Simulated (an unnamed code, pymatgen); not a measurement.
# CsY3: calculated diffraction lines

```
sample
1.0
    7.5782500000     0.0000000000     0.0000000000
   -3.7891250000     6.5629570100     0.0000000000
    0.0000000000     0.0000000000     5.8190333700
Cs Y
2 6
Direct
0.33333333 0.66666667 0.75000000
0.66666667 0.33333333 0.25000000
0.15465000 0.30930000 0.25000000
0.15465000 0.84535000 0.25000000
0.69070000 0.84535000 0.25000000
0.84535000 0.69070000 0.75000000
0.84535000 0.15465000 0.75000000
0.30930000 0.15465000 0.75000000
```

The structure is made up (other elements in a known structure type) and was relaxed with DFT (PBEsol) in that symmetry; it need not be stable.

Give the powder pattern for neutrons of λ = 2.52 Å, 2θ from 10° to 90° (lines of intensity 1 or more; no thermal factor).

```
2θ (°)   d (Å)      I  hkl
22.137  6.5630    4.2  100
45.160  3.2815   21.3  200
51.324  2.9095   23.8  002
52.312  2.8583  100.0  201
56.551  2.6599    1.5  102
61.055  2.4806    1.1  210
67.033  2.2819    3.9  211
70.729  2.1770   21.2  202
75.950  2.0477    4.6  301
83.374  1.8946   32.6  220
83.749  1.8876    1.5  212
```

The strongest lines are 201 at 52.31°, 220 at 83.37° and 002 at 51.32°. Calculated with pymatgen: kinematic powder neutron diffraction, constant wavelength, bound coherent scattering lengths of natural elements, Lorentz factor 1/(sin² θ cos θ), nuclear scattering alone.

Intensity goes as |F|² × multiplicity × Lorentz factor, with F = Σ b exp(−B s²) × Σ exp 2πi(hx + ky + lz) over the elements, s = sin θ/λ (b in fm):

| hkl | s (Å⁻¹) | Cs: b·T × phase sum | Y: b·T × phase sum | abs F | m | L | I |
| --- | --- | --- | --- | --- | --- | --- | --- |
| 201 | 0.175 | 5.42 × (-1.73) | 7.75 × (-5.08) | 48.8 | 12 | 5.7 | 100.0 |
| 100 | 0.076 | 5.42 × (-1.00) | 7.75 × (1.53) | 6.4 | 6 | 27.6 | 4.2 |
| 211 | 0.219 | 5.42 × (1.73) | 7.75 × (-2.27) | 8.2 | 24 | 3.9 | 3.9 |

For 201, |F| is 85 % of what all atoms in phase would give; for 100 it is 11 %.

Run times and hardware (CsY3), all on 4 threads of AMD EPYC 9B45 (Zen 5), shared host:

| program | run | level | atoms | k-mesh | cutoff | wall time |
| --- | --- | --- | --- | --- | --- | --- |
| pymatgen | neutron powder pattern | – | – | – | – | 0.91 s |
| unnamed code | cell relaxation | PBEsol | 8 | 4×4×4 | 420 eV | 9.4 s |

[Logs are printed without paths, hosts, clocks, repeated set-up lines and the standing remarks that a program may print on its own settings, such as how far it seeks lower states.]

[A formula made up here can match a known compound.]
